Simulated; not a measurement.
# Simulated STM of 1 layer of LiH on Ag(100)

Aim: Tersoff-Hamann images and vacuum spectra of 1 layer of LiH on Ag(100).

Calculated with an electronic-structure code; plane-wave DFT, PBE-D3(BJ), built-in PAW, in the first sound run; inputs show where later runs differ.

## 1. The starting structure

The cell holds 6 atoms: 4 Ag, 1 H and 1 Li. Its edges and angles: a = 2.885 Å, b = 2.885 Å, c = 25.735 Å, α = 90.0°, β = 90.0°, γ = 90.0°. Vacuum lies along c.

## 2. Relaxation

The structure is relaxed first, because levels and dipoles at a surface follow the positions of the outer atoms.

Contents of input.yaml:

```yaml
crystal:
  lattice:
    - [2.88499567, 0.0, 0.0]
    - [0.0, 2.88499567, 0.0]
    - [0.0, 0.0, 25.735]
  atoms:
    - { symbol: Ag, position: [0.5, 0.5, 0.330289489] }
    - { symbol: Ag, position: [0.0, 0.0, 0.4097532543] }
    - { symbol: Ag, position: [0.5, 0.5, 0.4892170196] }
    - { symbol: Ag, position: [0.0, 0.0, 0.5686807849] }
    - { symbol: H, position: [0.0, 0.0, 0.669710511] }
    - { symbol: Li, position: [0.5, 0.5, 0.669710511] }
kpoints:
  mp_grid: { grid: [10, 10, 1] }
hamiltonian:
  xc: pbe
  dispersion: d3bj
scf:
  occupations: { method: fermi_dirac, width: 0.1 }
  convergence: { dr2_threshold: 1.0e-08 }
efield:
  axis: 3
  dipole_correction: true
  ramp_position: 0.97
  ramp_width: 0.06
relax:
  f_tol: 0.015
  max_steps: 90
  constraints: [{ sites: [0, 1] }]
output:
  write_potential: true
  write_density: true
  volumetric_format: npy
```

Command:

```sh
$ dft run input.yaml --threads 2 --pin off --max-ram 3072MiB --backend cpu --events-out ev --progress --plain --runs-dir out
```

Numbers of over 12 decimals in the logs are rounded to 6 here.

The program printed:

```text
Engine: dft, x86_64-unknown-linux-gnu
Pseudopotentials: kind: paw
Pseudopotential: Ag, paw, valence charge 19, recommended cutoff 420 eV (normal), Ag.paw
Pseudopotential: H, paw, valence charge 1, recommended cutoff 420 eV (normal), H.paw
Pseudopotential: Li, paw, valence charge 3, recommended cutoff 420 eV (normal), Li.paw
Functional definition: PBE
  parameter kappa = 0.804
  parameter beta = 0.066725
  exchange = pbe_x(kappa = kappa, mu = beta*pi^2/3)
  correlation = pbe_c(beta = beta)
Crystal: 6 atoms, lattice volume = 214.198 Å³
Basis set: ecut = 420 eV, 4195 PW (Γ), exchange–correlation on 40×40×360 points (8 copies of the dense FFT grid, shifted against one another)
Bands: 48, of which v1, the nominal top of the filled ones, is band 40 counted from 1 (39 counted from 0)
Symmetry: 8 space group operations
Space group: P4mm (ITA 99), of the structure as read, at distance tolerance 6.0e-5 Å
k-points: 21 of 100
Non-local potential: Ag, projectors of the file, l = 0: 3, l = 1: 2, l = 2: 2, l = 3: 1
Non-local potential: H, projectors of the file, l = 0: 2, l = 1: 1
Non-local potential: Li, projectors of the file, l = 0: 3, l = 1: 2, l = 2: 1
PAW form: soft (Blöchl's): semilocal exchange-correlation on the pseudo side does not see the compensation charge
PAW one-centre angular grid: Ag, 590 points (default); XC on 64 Gauss nodes
PAW one-centre angular grid: H, 110 points (default); XC on 64 Gauss nodes
PAW one-centre angular grid: Li, 110 points (default); XC on 64 Gauss nodes
Initial density: superposition of atomic densities (neutral atoms: chi_scale 0, normalization atom), corrected by the library's trained network
Initial wavefunctions: pseudopotential atomic-orbital guess
Functional: x = pbe(κ = 0.804, μ = 0.219515), c = pbe(β = 0.066725)
SCF iter   1: F=—  HF=-30584.646335 eV  |F-HF|=—  |Δ(HF+E_count)|=         —  Δρ=1.43e-3  dr2=1.16e-1  ethr=1.77e-3  p=0.064 e·Å  D=5.38e-2 V/Å  ΔV_dip=-1.38 eV  dr2_dipole=3.08e-2  V_vac-E_F(+/−)=2.82/4.21 eV  ⟨swp⟩=7.9  Hψ=4197  notcnv=0  defer=7
efield: sawtooth ramp at fractional position 0.9700 (set: `efield.ramp_position`, or a place that a band, a saddle search or an elastic batch's reference lends), width 0.0600; the density the first Hamiltonian is built on has a dipole p = 0.064 e·Å; the dipole correction subtracts the counter field D = 5.38e-2 V/Å, which shifts the + side's vacuum level by -1.38 eV against the − side's; the planar-averaged density in the ramp window peaks in size at 6.3e-6 e/Å³
preconditioner: auto → LDOS  [metal: Δε(μ)=0.190 eV  Ē_g=8.191 eV  σ=0.100 eV  W_gap=0.41  n_scr=46 (ndim 8)  ℏωp=17.2 eV  f_vac=0.551  D(μ)=0.95/eV (n_scr^D=6)  β→1.0]
SCF iter   2: F=—  HF=-30584.637613 eV  |F-HF|=—  |Δ(HF+E_count)|=   8.72e-3  Δρ=1.35e-3  dr2=1.29e-2  ethr=1.44e-4  p=0.051 e·Å  D=4.31e-2 V/Å  ΔV_dip=-1.11 eV  dr2_dipole=3.01e-5  V_vac-E_F(+/−)=3.15/4.26 eV  ⟨swp⟩=2.1  Hψ=1479  notcnv=0  defer=30
SCF iter   3: F=—  HF=-30584.637015 eV  |F-HF|=—  |Δ(HF+E_count)|=   5.99e-4  Δρ=9.62e-4  dr2=3.30e-3  ethr=1.61e-5  p=0.047 e·Å  D=3.96e-2 V/Å  ΔV_dip=-1.02 eV  dr2_dipole=4.15e-5  V_vac-E_F(+/−)=3.20/4.22 eV  ⟨swp⟩=2.0  Hψ=1508  notcnv=0  defer=30
SCF iter   4: F=—  HF=-30584.636440 eV  |F-HF|=—  |Δ(HF+E_count)|=   5.74e-4  Δρ=2.70e-4  dr2=1.70e-4  ethr=4.12e-6  p=0.047 e·Å  D=3.95e-2 V/Å  ΔV_dip=-1.02 eV  dr2_dipole=4.64e-6  V_vac-E_F(+/−)=3.21/4.22 eV  ⟨swp⟩=2.0  Hψ=1444  notcnv=0  defer=30
SCF iter   5: F=—  HF=-30584.636413 eV  |F-HF|=—  |Δ(HF+E_count)|=   2.73e-5  Δρ=7.29e-5  dr2=1.80e-5  ethr=2.13e-7  p=0.046 e·Å  D=3.90e-2 V/Å  ΔV_dip=-1.00 eV  dr2_dipole=1.60e-6  V_vac-E_F(+/−)=3.22/4.22 eV  ⟨swp⟩=2.2  Hψ=1701  notcnv=0  defer=30
SCF iter   6: F=—  HF=-30584.636427 eV  |F-HF|=—  |Δ(HF+E_count)|=   1.36e-5  Δρ=1.93e-5  dr2=8.79e-7  ethr=2.25e-8  p=0.046 e·Å  D=3.87e-2 V/Å  ΔV_dip=-1.00 eV  dr2_dipole=9.36e-8  V_vac-E_F(+/−)=3.23/4.22 eV  ⟨swp⟩=2.0  Hψ=1410  notcnv=0  defer=30
SCF iter   7: F=—  HF=-30584.636315 eV  |F-HF|=—  |Δ(HF+E_count)|=   1.12e-4  Δρ=9.28e-6  dr2=1.82e-7  ethr=1.10e-9  p=0.046 e·Å  D=3.86e-2 V/Å  ΔV_dip=-0.99 eV  dr2_dipole=1.01e-11  V_vac-E_F(+/−)=3.23/4.22 eV  ⟨swp⟩=2.0  Hψ=1701  notcnv=0  defer=30
SCF iter   8: F=—  HF=-30584.636315 eV  |F-HF|=—  |Δ(HF+E_count)|=   5.62e-8  Δρ=2.06e-6  dr2=1.40e-8  ethr=2.28e-10  p=0.046 e·Å  D=3.85e-2 V/Å  ΔV_dip=-0.99 eV  dr2_dipole=9.67e-11  V_vac-E_F(+/−)=3.23/4.22 eV  ⟨swp⟩=2.0  Hψ=1623  notcnv=0  defer=30
SCF iter   9: F=-30584.636315 eV  HF=-30584.636315 eV  |F-HF|=4.69e-10  |Δ(HF+E_count)|=   1.50e-8  Δρ=5.63e-7  dr2=1.09e-9  ethr=1.25e-11  p=0.046 e·Å  D=3.85e-2 V/Å  ΔV_dip=-0.99 eV  dr2_dipole=1.00e-12  V_vac-E_F(+/−)=3.23/4.22 eV  ⟨swp⟩=8.3  Hψ=5889  notcnv=0
SCF 1 converged in 9 iterations: F = -30584.636315 eV  dr2 = 1.09e-9
  greatest PAW one-centre occupation: 1.000 electrons in one spin orbital (limit 2), on the Ag atom at site 2 (counted from 0), in its partial waves of l = 0
relax step   1: F+E_penalty+E_count = -30584.63631457 eV  Δ(F+E_penalty+E_count) = +0.000e0 eV  max|allowed force component| = 3.521e-1 eV/Å  Δτ_max = 0.0000 Å  (9 SCF iters, accepted)
Initial density: handed on by an earlier stage of this run
Initial wavefunctions: those handed on with the density
iter 1 solved again at ethr=9.94e-5 eV; its pass at ethr=3.10e-3 eV (dr2=7.96e-2 eV) is discarded
SCF iter   1: F=—  HF=-30584.751496 eV  |F-HF|=—  |Δ(HF+E_count)|=         —  Δρ=4.35e-3  dr2=1.00e-1  ethr=9.94e-5  p=0.046 e·Å  D=3.85e-2 V/Å  ΔV_dip=-0.99 eV  dr2_dipole=2.82e-3  V_vac-E_F(+/−)=3.27/4.26 eV  ⟨swp⟩=1.8  Hψ=3778  notcnv=0  defer=29
efield: sawtooth ramp at fractional position 0.9700 (set: `efield.ramp_position`, or a place that a band, a saddle search or an elastic batch's reference lends), width 0.0600; the density the first Hamiltonian is built on has a dipole p = 0.046 e·Å; the dipole correction subtracts the counter field D = 3.85e-2 V/Å, which shifts the + side's vacuum level by -0.99 eV against the − side's; the planar-averaged density in the ramp window peaks in size at 2.6e-6 e/Å³
eigensolver tolerance schedule calibrated: the retry pair's looser diagonalisation under-reported the residual by θ = 0.21 (0.14/decade); ethr = c·dr2/N_el runs at the constant in force after the calibration composes with the one it found (an armed cap, an earlier calibration), c = 5.3e-2
preconditioner: auto → LDOS  [metal: Δε(μ)=0.173 eV  Ē_g=8.474 eV  σ=0.100 eV  W_gap=0.39  n_scr=46 (ndim 8)  ℏωp=17.2 eV  f_vac=0.553  D(μ)=0.92/eV (n_scr^D=6)  β→1.0]
[...]
SCF iter   5: F=—  HF=-30584.810039 eV  |F-HF|=—  |Δ(HF+E_count)|=   4.32e-4  Δρ=9.97e-5  dr2=3.43e-5  ethr=2.16e-6  p=0.055 e·Å  D=4.61e-2 V/Å  ΔV_dip=-1.19 eV  dr2_dipole=9.02e-7  V_vac-E_F(+/−)=3.03/4.22 eV  ⟨swp⟩=2.0  Hψ=1816  notcnv=0  defer=28
SCF iter   6: F=—  HF=-30584.810025 eV  |F-HF|=—  |Δ(HF+E_count)|=   1.39e-5  Δρ=2.42e-5  dr2=3.01e-6  ethr=4.29e-8  p=0.054 e·Å  D=4.55e-2 V/Å  ΔV_dip=-1.17 eV  dr2_dipole=9.37e-7  V_vac-E_F(+/−)=3.05/4.22 eV  ⟨swp⟩=2.3  Hψ=1476  notcnv=0  defer=28
SCF iter   7: F=—  HF=-30584.809893 eV  |F-HF|=—  |Δ(HF+E_count)|=   1.31e-4  Δρ=1.58e-5  dr2=9.98e-7  ethr=3.76e-9  p=0.053 e·Å  D=4.49e-2 V/Å  ΔV_dip=-1.16 eV  dr2_dipole=5.08e-8  V_vac-E_F(+/−)=3.06/4.22 eV  ⟨swp⟩=2.1  Hψ=1482  notcnv=0  defer=30
SCF iter   8: F=—  HF=-30584.809893 eV  |F-HF|=—  |Δ(HF+E_count)|=   2.00e-7  Δρ=4.16e-6  dr2=5.74e-8  ethr=1.25e-9  p=0.053 e·Å  D=4.49e-2 V/Å  ΔV_dip=-1.16 eV  dr2_dipole=1.06e-8  V_vac-E_F(+/−)=3.06/4.22 eV  ⟨swp⟩=2.0  Hψ=1466  notcnv=0  defer=30
SCF iter   9: F=-30584.809893 eV  HF=-30584.809893 eV  |F-HF|=3.91e-9  |Δ(HF+E_count)|=   2.03e-8  Δρ=1.71e-6  dr2=6.92e-9  ethr=1.25e-11  p=0.053 e·Å  D=4.50e-2 V/Å  ΔV_dip=-1.16 eV  dr2_dipole=1.36e-10  V_vac-E_F(+/−)=3.06/4.22 eV  ⟨swp⟩=8.7  Hψ=6141  notcnv=0
SCF 3 converged in 9 iterations: F = -30584.809893 eV  dr2 = 6.92e-9
  greatest PAW one-centre occupation: 1.000 electrons in one spin orbital (limit 2), on the Ag atom at site 3 (counted from 0), in its partial waves of l = 0
relax step   3: F+E_penalty+E_count = -30584.80989329 eV  Δ(F+E_penalty+E_count) = -7.463e-2 eV  max|allowed force component| = 1.736e-1 eV/Å  Δτ_max = 0.1974 Å  (9 SCF iters, accepted)
[...]
relax step   4: F+E_penalty+E_count = -30584.85236614 eV  Δ(F+E_penalty+E_count) = -4.247e-2 eV  max|allowed force component| = 1.460e-1 eV/Å  Δτ_max = 0.1971 Å  (9 SCF iters, accepted)
[...]
relax step   5: F+E_penalty+E_count = -30584.87026984 eV  Δ(F+E_penalty+E_count) = -1.790e-2 eV  max|allowed force component| = 2.355e-2 eV/Å  Δτ_max = 0.1600 Å  (9 SCF iters, accepted)
SCF iter   1: F=—  HF=-30584.870806 eV  |F-HF|=—  |Δ(HF+E_count)|=         —  Δρ=4.39e-4  dr2=8.91e-4  ethr=9.29e-6  p=0.062 e·Å  D=5.28e-2 V/Å  ΔV_dip=-1.36 eV  dr2_dipole=1.17e-8  V_vac-E_F(+/−)=2.89/4.24 eV  ⟨swp⟩=2.1  Hψ=1954  notcnv=0  defer=32
efield: sawtooth ramp at fractional position 0.9700 (set: `efield.ramp_position`, or a place that a band, a saddle search or an elastic batch's reference lends), width 0.0600; the density the first Hamiltonian is built on has a dipole p = 0.062 e·Å; the dipole correction subtracts the counter field D = 5.28e-2 V/Å, which shifts the + side's vacuum level by -1.36 eV against the − side's; the planar-averaged density in the ramp window peaks in size at 2.9e-6 e/Å³
preconditioner: auto → LDOS  [metal: Δε(μ)=0.082 eV  Ē_g=8.482 eV  σ=0.100 eV  W_gap=0.20  n_scr=46 (ndim 8)  ℏωp=17.2 eV  f_vac=0.575  D(μ)=1.03/eV (n_scr^D=6)  β→1.0]
SCF iter   2: F=—  HF=-30584.870717 eV  |F-HF|=—  |Δ(HF+E_count)|=   8.92e-5  Δρ=3.64e-4  dr2=5.25e-4  ethr=1.11e-6  p=0.063 e·Å  D=5.32e-2 V/Å  ΔV_dip=-1.37 eV  dr2_dipole=2.27e-7  V_vac-E_F(+/−)=2.87/4.24 eV  ⟨swp⟩=2.0  Hψ=1921  notcnv=0  defer=31
SCF iter   3: F=—  HF=-30584.870577 eV  |F-HF|=—  |Δ(HF+E_count)|=   1.40e-4  Δρ=1.16e-4  dr2=4.59e-5  ethr=6.56e-7  p=0.062 e·Å  D=5.28e-2 V/Å  ΔV_dip=-1.36 eV  dr2_dipole=3.34e-6  V_vac-E_F(+/−)=2.89/4.24 eV  ⟨swp⟩=2.0  Hψ=1732  notcnv=0  defer=31
SCF iter   4: F=—  HF=-30584.870571 eV  |F-HF|=—  |Δ(HF+E_count)|=   5.32e-6  Δρ=2.29e-5  dr2=1.92e-6  ethr=5.74e-8  p=0.062 e·Å  D=5.26e-2 V/Å  ΔV_dip=-1.35 eV  dr2_dipole=5.96e-7  V_vac-E_F(+/−)=2.89/4.24 eV  ⟨swp⟩=2.0  Hψ=1709  notcnv=0  defer=31
SCF iter   5: F=—  HF=-30584.870455 eV  |F-HF|=—  |Δ(HF+E_count)|=   1.16e-4  Δρ=1.49e-5  dr2=4.83e-7  ethr=2.40e-9  p=0.062 e·Å  D=5.24e-2 V/Å  ΔV_dip=-1.35 eV  dr2_dipole=3.07e-8  V_vac-E_F(+/−)=2.89/4.24 eV  ⟨swp⟩=2.6  Hψ=1777  notcnv=0  defer=31
SCF iter   6: F=—  HF=-30584.870455 eV  |F-HF|=—  |Δ(HF+E_count)|=   2.63e-8  Δρ=2.45e-6  dr2=2.31e-8  ethr=6.04e-10  p=0.062 e·Å  D=5.24e-2 V/Å  ΔV_dip=-1.35 eV  dr2_dipole=5.63e-10  V_vac-E_F(+/−)=2.89/4.24 eV  ⟨swp⟩=2.0  Hψ=1733  notcnv=0  defer=31
SCF iter   7: F=-30584.870455 eV  HF=-30584.870455 eV  |F-HF|=4.24e-9  |Δ(HF+E_count)|=   1.30e-9  Δρ=8.14e-7  dr2=1.35e-9  ethr=1.25e-11  p=0.062 e·Å  D=5.24e-2 V/Å  ΔV_dip=-1.35 eV  dr2_dipole=2.75e-14  V_vac-E_F(+/−)=2.90/4.24 eV  ⟨swp⟩=8.9  Hψ=6175  notcnv=0
SCF 6 converged in 7 iterations: F = -30584.870455 eV  dr2 = 1.35e-9
relax step   6: F+E_penalty+E_count = -30584.87045539 eV  Δ(F+E_penalty+E_count) = -1.855e-4 eV  max|allowed force component| = 2.636e-3 eV/Å  Δτ_max = 0.0186 Å  (7 SCF iters, accepted)
NSCF: frozen V_eff on 21 k-points
the band table was solved once a step of the walk had ended and its energy, with any forces and stress, was formed, with the checks that follow a solve (5250 applications of the Hamiltonian). They found nothing against the state; the energy, forces and stress were not computed again (output.eigenvalues in the input reference)
SCF converged after 7 iterations
Free energy (F): -30584.870455 eV
Harris-Foulkes:  -30584.870455 eV  (|F-HF|=4.24e-9)
Internal energy: -30584.834596 eV  (E = F + TS)
E sigma→0 (E₀):  -30584.852526 eV
Entropy (-TS):   -0.035859 eV (-5.977 meV/atom)
Fermi energy:    3.636569 eV
Dipole field:    D = 0.052356 V/Å  (p = 0.061975 e·Å, saw-weighted, corrected)
Work function:   Φ+ = 2.8952 eV   Φ− = 4.2427 eV
Levels:          The Fermi level and band energies are counted from a zero that moves with the ramp; work functions are not
--- Per-component energies (eV) ---
  E_band       = -2064.543938
  E_kinetic    = 2145.230323
  E_local      = -140607.338737  (includes V_loc(G=0)·N_el)
  E_nonlocal   = 288.112983
  E_hartree    = 69364.896008
  E_xc         = -759.084997
  E_vxc        = -964.827752  (∫ρ·V_xc dr)
  E_paw        = -15629.802135  (= ΣΔE_a)
  E_vpaw       = -1659.900514  (= ΣTr[D̂ρ^β])
  E_aug_tail   = 0.000208  (compensation charges beyond the density's cutoff)
  E_efield     = 0.001622  (sawtooth field / dipole correction)
  E_vefield    = 4.383673  (∫n·V_field dr)
  E_ewald      = 54615.264570
  E_disp       = -2.114441  (pairwise vdW)
  E_smearing   = -0.035859  (= −TS)
  E_closure    = 0.000000  (closes the sum)
  Σ components = -30584.870455   (vs F -30584.870455, Δ=0.00e0)
--- Forces (eV/Å), atoms counted from 1 ---
  atom   1  Ag     0.00000000     0.00000000     0.01751739
  atom   2  Ag     0.00000000     0.00000000    -0.01688597
  atom   3  Ag     0.00000000     0.00000000    -0.00092536
  atom   4  Ag     0.00000000     0.00000000    -0.00158594
  atom   5  H     -0.00000000     0.00000000    -0.00075030
  atom   6  Li    -0.00000000     0.00000000     0.00263592
  max |Σ_I F_I| component: 5.74e-6 eV/Å
--- Band table (eV; the first three rows and the last of 21) ---
  k-point 0: bands = [... 36 lower, 0.4363, 0.6509, 0.6934, 0.6934, 1.4556, 3.6516, 4.8327, 6.4306, ... 4 higher]
  k-point 1: bands = [... 36 lower, 0.3716, 0.4556, 0.5863, 0.7243, 1.8095, 3.9122, 5.1781, 6.6255, ... 4 higher]
  k-point 2: bands = [... 36 lower, 0.2771, 0.5438, 0.6635, 0.7157, 2.4523, 4.5969, 6.0003, 7.2178, ... 4 higher]
  k-point 20: bands = [... 36 lower, 1.1349, 2.5661, 5.4382, 5.4382, 6.8962, 6.8962, 8.8109, 8.8109, ... 4 higher]
--- Relaxed structure (6 steps of the walk, 6 accepted, 0 SCFs on fresh bases) ---
  F+E_penalty+E_count = -30584.87045539 eV   max|allowed force component| = 2.636e-3 eV/Å
  atoms:
    - { symbol: Ag, position: [0.5, 0.5, 0.330289489] }
    - { symbol: Ag, position: [0.0, 0.0, 0.409753] }
    - { symbol: Ag, position: [0.5, 0.5, 0.489848] }
    - { symbol: Ag, position: [0, 0.0, 0.568815] }
    - { symbol: H, position: [0, 0.0, 0.645776] }
    - { symbol: Li, position: [0.5, 0.5, 0.642585] }
```

Wall time 45 s (2 threads of Intel Xeon Platinum 8488C (Sapphire Rapids), shared host); peak memory 0.55 GiB; 74 s of CPU time.

Relaxation path:

```
step  energy less that of the first step (eV)  largest force component (eV/Å)
   1                                   0.0000                          0.3521
   2                                  -0.0989                          0.3042
   3                                  -0.1736                          0.1736
   4                                  -0.2161                          0.1460
   5                                  -0.2340                          0.0236
   6                                  -0.2341                          0.0026
```

The run keeps the 8 symmetry operations that it works with, so distortions that break them were not tested.

The atoms that moved most (Å):

```csv
atom,dx,dy,dz,length
Li6,0.000,0.000,-0.698,0.698
H5,0.000,0.000,-0.616,0.616
Ag3,0.000,0.000,0.016,0.016
```

Final coordinates:

```xyz
6
Lattice="2.8850 0.0000 0.0000 0.0000 2.8850 0.0000 0.0000 0.0000 25.7350" Properties=species:S:1:pos:R:3
Ag    1.4425    1.4425    8.5000
Ag    0.0000    0.0000   10.5450
Ag    1.4425    1.4425   12.6062
Ag    0.0000    0.0000   14.6385
H     0.0000    0.0000   16.6190
Li    1.4425    1.4425   16.5369
```

Numbers from this step:

```
energy at zero smearing        : -30584.8525 eV
work function, upper face      : 2.895 eV
work function, lower face      : 4.243 eV
dipole along the normal        : 0.06198 e·Å
step between the vacuum levels : -1.347 eV
```

The relaxation took 6 steps and lowered the energy by 0.23 eV; the largest force on the free atoms ends at 0.0026 eV/Å.

The work function of the upper face is 2.90 eV.

(Continued in part 2 of 3.)

[Logs are printed without paths, hosts, clocks, repeated set-up lines and the standing remarks that a program may print on its own settings, such as how far it seeks lower states.]

[Hosts, paths, dates, database ids (printed as entryN), source tags and the programs' standing remarks are cut or masked in the printed files.]
